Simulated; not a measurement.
# Random alloy of the tetragonal HfO2 with Si on Hf sites line, x = 0.1875 (96 atoms): relaxation and levels of theory

Which bonds does the relaxation leave, and how do the Kohn-Sham gap, forces and pressure change with k-mesh and functional?

Calculated with an electronic-structure code: Kohn-Sham DFT, PBE, PAW (set soft_2), plane waves; cutoff 420 eV, k-mesh 2×2×2, fermi-dirac smearing of 0.025 eV.

**The cell**

The cell holds 96 atoms: 26 Hf, 64 O and 6 Si. Its edges and angles: a = 10.020 Å, b = 10.020 Å, c = 10.322 Å, α = 90.0°, β = 90.0°, γ = 90.0°. It derives from HfO2 (tetragonal HfO2 with Si on Hf sites) and SiO2, repeated 2×2×2. Tetragonal HfO2 with Si on Hf sites: 96 atoms, 6 of 32 Hf sites given to Si at random, cell and internal coordinates interpolated linearly between the end members (Vegard's rule); not relaxed, displaced by a Gaussian of 0.02 Å. Lattice constants are starting values near those of PBE.

Cell and atoms were relaxed with PBE. The walk converged after 17 steps by the program's count, with a largest force component of 0.00696 eV/Å; it began at an r.m.s. force component of 0.97 eV/Å. The edges went from 10.020, 10.020, 10.322 to 9.959, 10.203, 10.611 Å, and the volume from 10.796 to 11.232 Å³ an atom (+4.0 %).

The input of the reference single point:

```yaml
crystal:
  lattice:
    - [9.95927, 0.05067, -0.00887]
    - [0.05067, 10.20324, 0.04647]
    - [-0.00913, 0.04787, 10.61121]
  atoms:
    - { symbol: Hf, position: [0.23219, 0.36776, 0.13305] }
    - { symbol: Hf, position: [0.24608, 0.10788, 0.37486] }
    - { symbol: O, position: [0.08857, 0.02111, 0.06348] }
    - { symbol: O, position: [0.13713, 0.95282, 0.29809] }
    [... 90 atom lines left out ...]
    - { symbol: O, position: [0.62716, 0.7534, 0.97677] }
    - { symbol: O, position: [0.62998, 0.78959, 0.71827] }
kpoints:
  mp_grid: { grid: [2, 2, 2] }
hamiltonian:
  xc: pbe
scf:
  occupations: { method: fermi_dirac, width: 0.025 }
output:
  forces: true
  stress: true
  populations: true
  dos:
    method: { smearing: { sigma: 0.08 } }
    de: 0.05
    projected: { site_lists: { Hf: [Hf], O: [O], Si: [Si] } }
  eigenvalues: true
  write_density: true
  write_potential: true
  volumetric_format: npy
```

**Bonds after relaxation**

Bonds by pair of elements; cutoffs follow the first minimum of g(r), held within bounds set by covalent radii, and pairs that aren't listed don't count as bonded:

```csv
pair A-B,cutoff (Å),bonds,mean length (Å),spread (Å),shortest (Å),B about A,A about B
O-Hf,2.82,188,2.20,0.162,1.98,2.94,7.23
O-Si,2.12,24,1.68,0.023,1.62,0.375,4
```

How many atoms have how many bonded neighbours:

```csv
element,mean,2,3,4,6,7,8
Hf,7.23,0,0,0,3,14,9
O,3.31,2,40,22,0,0,0
Si,4,0,0,6,0,0,0
```

**Levels of theory**

Single points at the relaxed geometry:

| functional | k-mesh | Kohn-Sham gap (eV) | pressure (GPa) | r.m.s. force component (eV/Å) | SCF cycles | time |
| --- | --- | --- | --- | --- | --- | --- |
| PBE | 2×2×2 | 4.348 | 0.02 | 0.002 | 9 | 11 s |
| PBE | 3×3×3 | 4.348 | 0.03 | 0.002 | 9 | 20 s |
| PBE | 1×1×1 | 4.343 | 0.05 | 0.010 | 9 | 6.9 s |
| HSE06 | 1×1×1 | 6.008 | -6.01 | 0.122 | 21 | 55 s |
| r2SCAN | 2×2×2 | 4.831 | -5.93 | 0.093 | 10 | 14 s |
| PBEsol | 2×2×2 | 4.261 | -6.89 | 0.048 | 10 | 11 s |

The gap is that between the highest filled and lowest empty Kohn-Sham level on the run's k-points. Cutoffs: 420 eV for PBE, HSE06 and PBEsol; 500 eV for r2SCAN.

**Findings**

The relaxation changed a cell angle by 0.6°, the edge ratios by 3.4 % and moved atoms by 0.44 Å r.m.s., so the cell may have left the structure that it is named for. The Kohn-Sham gap is 4.35 eV with PBE on the 2×2×2 mesh and 4.35 eV on 3×3×3. On the 1×1×1 mesh HSE06 changes the gap by +1.66 eV against PBE. Carrying that shift over to the 3×3×3 mesh gives 4.35 + 1.66 = 6.01 eV, an estimate that takes the shift to be alike at all k-points. On the reference's mesh the gap changes with r2SCAN by +0.48 eV and PBEsol by -0.09 eV. Against the reference the pressure changes with r2SCAN by -6.0 GPa and PBEsol by -6.9 GPa; a negative change means a smaller volume than PBE would take. The denser mesh moves the energy by +0.0 meV/atom and the pressure by +0.00 GPa.

Limits: All single points share the geometry relaxed with PBE. One random arrangement of the atoms on their sites. Spin–orbit coupling is left out, which matters for the levels of the heavy elements. In some runs the program notes that the exchange threshold is loose for the stress and the SCF threshold is loose for the stress.

Measured cost of this study's runs, whether or not they are used above (Hf13Si3O32, 96 atoms), all on 1 × NVIDIA H100 80GB HBM3 with 6 threads of AMD EPYC 7R13 (Zen 3), shared host:

| run | level | k-mesh | cutoff | wall time |
| --- | --- | --- | --- | --- |
| SCF | PBE | 2×2×2 | 420 eV | 9 s |
| cell relaxation | PBE | 2×2×2 | 420 eV | 83 s |
| SCF and DOS | PBE | 2×2×2 | 420 eV | 11 s |
| SCF and DOS | PBE | 3×3×3 | 420 eV | 20 s |
| SCF and DOS | PBE | 1×1×1 | 420 eV | 6.9 s |
| SCF and DOS | HSE06 | 1×1×1 | 420 eV | 55 s |
| SCF and DOS | r2SCAN | 2×2×2 | 500 eV | 14 s |
| SCF and DOS | PBEsol | 2×2×2 | 420 eV | 11 s |

[Logs are printed without paths, hosts, clocks, repeated set-up lines and the standing remarks that a program may print on its own settings, such as how far it seeks lower states.]

[Hosts, paths, dates, database ids (printed as entryN), source tags and the programs' standing remarks are cut or masked in the printed files.]
